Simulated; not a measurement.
# Quasiparticle gap of PtS2 (1T monolayer), part 2 of 2

How far does one-shot GW move the PBE gap of PtS2 (1T monolayer)?

PBE, then G0W0 on it, plane waves, PAW. Known limits of the many-body steps: not at the basis limit; coarse mesh for a sheet; no spin polarisation; d states lean on the start; no spin-orbit coupling.

So far. Step 2 (Bands along the symmetry lines): The gap is indirect, with the least direct gap 0.12 eV higher. Step 3 (The quasiparticle correction): The gap on the mesh goes from 2.08 eV to 3.11 eV, a correction of +1.02 eV. Between the two edge states, bare exchange in place of the xc potential would open the gap by 6.06 eV, and correlation takes back 5.04 eV. The start differs from the 1.82 eV found before because this mesh misses an edge.

### 3. The quasiparticle correction (continued)

Level of this step: G0W0 on PBE, plane waves, PAW.

Limits: finite bands, cutoff and mesh; coarse mesh for a sheet; no spin polarisation; d states lean on the start; no spin-orbit coupling. v1 is the top filled band, c1 the lowest empty one. The levels before and after the correction (eV, zero at the valence-band top of each column):

|  | conduction bottom | valence top |
| --- | --- | --- |
| Kohn-Sham | 2.08 | 0.00 |
| G0W0 | 3.11 | 0.00 |

|  | level | occupation | energy (eV) |
| --- | --- | --- | --- |
| Kohn-Sham | (0 0.167 0) v2 | 2 | -0.162 |
| Kohn-Sham | (0 0.167 0) v1 | 2 | -0.007 |
| Kohn-Sham | (0 0.167 0) c1 | 0 | 2.082 |
| Kohn-Sham | (0 0.167 0) c2 | 0 | 2.919 |
| Kohn-Sham | (0.167 0.167 0) v2 | 2 | -0.452 |
| Kohn-Sham | (0.167 0.167 0) v1 | 2 | 0.000 |
| Kohn-Sham | (0.167 0.167 0) c1 | 0 | 2.111 |
| Kohn-Sham | (0.167 0.167 0) c2 | 0 | 2.226 |
| G0W0 | (0 0.167 0) v2 | 2 | -0.108 |
| G0W0 | (0 0.167 0) v1 | 2 | -0.015 |
| G0W0 | (0 0.167 0) c1 | 0 | 3.106 |
| G0W0 | (0 0.167 0) c2 | 0 | 4.026 |
| G0W0 | (0.167 0.167 0) v2 | 2 | -0.473 |
| G0W0 | (0.167 0.167 0) v1 | 2 | 0.000 |
| G0W0 | (0.167 0.167 0) c1 | 0 | 3.139 |
| G0W0 | (0.167 0.167 0) c2 | 0 | 3.298 |

The parts of the quasiparticle energy at the two band edges (eV; QP = start + Σx + Σc − Vxc):

| run | edge | start | Σx | Σc | Vxc | Z | QP |
| --- | --- | --- | --- | --- | --- | --- | --- |
| G0W0 | valence top | -6.36 | -20.77 | 2.40 | -18.15 | 0.72 | -6.59 |
| G0W0 | conduction bottom | -4.28 | -16.24 | -2.64 | -19.68 | 0.73 | -3.48 |

### 4. Spin-orbit coupling

Spin-orbit coupling can split or shift the edges; a non-collinear run measures by how much.

This step: DFT, PBE with spin-orbit coupling, plane waves, PAW.

input.yaml reads:

```yaml
crystal:
  lattice:
    - [3.5414133322, 0.0, 0.0]
    - [-1.7707066661, 3.066953911, 0.0]
    - [0.0, 0.0, 28.2]
  atoms:
    - { symbol: Pt, position: [0.0, 0.0, 0.5] }
    - { symbol: S, position: [0.3333333333, 0.6666666667, 0.5440360165] }
    - { symbol: S, position: [0.6666666667, 0.3333333333, 0.4559639835] }
  periodic: [true, true, false]
kpoints:
  mp_grid: { grid: [6, 6, 1] }
  band_path:
    path:
      - [0.0, 0.0, 0.0]
      - [0.5, 0.0, 0.0]
      - [0.3333333333, 0.3333333333, 0.0]
      - [0.15, 0.0, 0.0]
      - [0.25, 0.0, 0.0]
      - [0.2, 0.0, 0.0]
    npoints: 1
hamiltonian:
  xc: pbe
scf:
  occupations: { method: fixed }
  n_extra_bands: 10
magnetization:
  noncollinear: true
  spin_orbit: true
output:
  eigenvalues: true
  write_density: true
  write_potential: true
  elf: true
  volumetric_format: npy
```

Launch:

```sh
dft run input.yaml --threads 4 --pin off --max-ram 17510MiB --backend cpu --events-out ev --progress --plain --runs-dir out
```

Numbers of over 12 decimals in the logs are rounded to 6 here.

What it wrote:

```text
[...]
non-collinear run that drives no moment, with spin-orbit: no starting moment large enough to seed its density (crystal.atoms[].spin), no starting occupations that ask for one, no magnetisation constraint and no magnetic field, so the semilocal B_xc is pinned to zero
Crystal: 3 atoms, lattice volume = 306.290 Å³
Basis set: ecut = 420 eV, 5945 PW (Γ)
Bands: 40, of which v1, the nominal top of the filled ones, is band 30 counted from 1 (29 counted from 0)
Symmetry: 12 space group operations + 12 with time reversal
[...]
k-points: 7 of 36
Projection manifold: j_resolved (fully-relativistic pseudo-atomic orbitals)
[...]
SCF iter   1: F=—  HF=-14364.256775 eV  |F-HF|=—  |Δ(HF+E_count)|=         —  Δρ=4.48e-2  dr2=7.23e0  dr2_m=0.00e0 (ungated)  ethr=3.10e-3  |M|=0.00e0 ∫|m|=0.00e0 μB  |m|>n=0.0e0 m-floor=0.0e0 τ_xc=0.0e0  β_m=0.30  ⟨swp⟩=7.1  Hψ=742  notcnv=0  defer=42
[...]
SCF iter   9: F=-14362.899735 eV  HF=-14362.899735 eV  |F-HF|=1.10e-9  |Δ(HF+E_count)|=   1.84e-8  Δρ=5.27e-7  dr2=1.55e-9  dr2_m=0.00e0 (ungated)  ethr=3.33e-10  |M|=0.00e0 ∫|m|=0.00e0 μB  |m|>n=0.0e0 m-floor=0.0e0 τ_xc=0.0e0  ⟨swp⟩=30.1  Hψ=1266  notcnv=0
SCF 1 converged in 9 iterations: F = -14362.899735 eV  dr2 = 1.55e-9
[...]
SCF converged after 9 iterations
Magnetization: |M| = 0.0000 μB,  M = (+0.0000, +0.0000, +0.0000) μB
Absolute magnetization: 0.0000 μB (∫|m|)
  site 0: m = (+0.0000, +0.0000, +0.0000) μB, |m| = 0.0000 μB  (R = 0.99 Å)
  site 1: m = (+0.0000, +0.0000, +0.0000) μB, |m| = 0.0000 μB  (R = 0.99 Å)
  site 2: m = (+0.0000, +0.0000, +0.0000) μB, |m| = 0.0000 μB  (R = 0.99 Å)
Free energy (F): -14362.899735 eV
[...]
Internal energy: -14362.899735 eV  (E = F + TS)
E sigma→0 (E₀):  -14362.899735 eV
Fermi energy:    -6.290157 eV
[...]
--- Band table (eV; the first three rows and the last of 7) ---
  k-point 0: bands = [... 26 lower, -6.7215, -6.7215, -6.5085, -6.5085, -3.2293, -3.2293, -2.9747, -2.9747, ... 6 higher]
  k-point 1: bands = [... 26 lower, -6.5746, -6.5746, -6.2902, -6.2902, -4.2699, -4.2699, -3.4267, -3.4267, ... 6 higher]
  k-point 2: bands = [... 26 lower, -7.1596, -7.1596, -6.6982, -6.6982, -4.1308, -4.1308, -3.4676, -3.4676, ... 6 higher]
  k-point 6: bands = [... 26 lower, -7.1375, -7.1375, -6.9400, -6.9400, -4.1938, -4.1938, -4.1024, -4.1024, ... 6 higher]
  ° read free of the cell's end (the report's vacuum.weakly_bound_levels)
```

The job ended after 9.9 s (4 threads of Arm Neoverse V1, shared host; peak memory 1.1 GiB; 38 s of CPU time).

Numbers from this step:

```
gap                             : 1.781 eV
valence top at                  : k = (0.150, 0.000, 0.000)
conduction bottom at            : k = (0.250, 0.000, 0.000)
least direct gap                : 1.861 eV
cell height                     : 28.20 Å
thickness between outer atoms   : 2.484 Å
ionisation potential (top face) : 6.290 eV
electron affinity (top face)    : 4.509 eV
```

The gap stands −0.04 eV against PBE.

With spin-orbit coupling the PBE gap goes from 1.820 eV to 1.781 eV, a change of −0.040 eV, read at the same corners and edge points and on the mesh. Added to the G0W0 gap, 3.106 eV, it gives 3.067 eV.

### 5. Results

```
PBE gap                    : 1.82 eV, indirect
G0W0 gap on the mesh       : 3.11 eV, from k = (0.167, 0.167, 0.000) to k = (0.000, 0.167, 0.000)
with the spin-orbit change : 3.07 eV
GW settings                : 6×6×1 mesh, 283 empty bands, screening to 55 eV
known limits               : not at the basis limit; coarse mesh for a sheet; no spin polarisation; d states lean on the start
```

The starting gap on the GW mesh lies 0.26 eV above that of the first step, which used other files or more points, so the gap over the zone is lower by roughly that much. G0W0 changes the gap by +1.02 eV, from 2.08 eV to 3.11 eV on the mesh: the valence edge shifts by −0.22 eV and the conduction edge by +0.80 eV on the run's own scale; in a sheet such absolute shifts are far from their band limit. Z is 0.72 and 0.73 at the edges, as usual for well-defined quasiparticles. The GW step took 56 s, about 20 times the 2.8 s of the PBE step. The run is at finite bands, cutoff and mesh; with a second rung (129 bands and 30 eV gave 3.09 eV, 298 bands and 55 eV 3.11 eV), a line in one over the bands estimates the limit at 3.12 eV on this mesh. The mesh in the plane is coarse for a sheet; gap and any exciton binding can still move on denser ones. The runs have no spin polarisation. For a closed low-spin shell that is the natural state; where a d or f shell is open it is a constraint, and the gap is then not the crystal's own. With d states at the gap, one-shot GW leans hard on its start.

[Paths, hosts, dates, memory and timing lines, banners, echoed tables and standing remarks are left out of the program output.]

[Logs are printed without paths, hosts, clocks, repeated set-up lines and the standing remarks that a program may print on its own settings, such as how far it seeks lower states.]

[Runs of the session that timed out or met a known fault of the program may be left out.]

[Cells called generated may have been cut or substituted from an entry of the Crystallography Open Database or the Materials Project.]

[Hosts, paths, dates, database ids (printed as entryN), source tags and the programs' standing remarks are cut or masked in the printed files.]
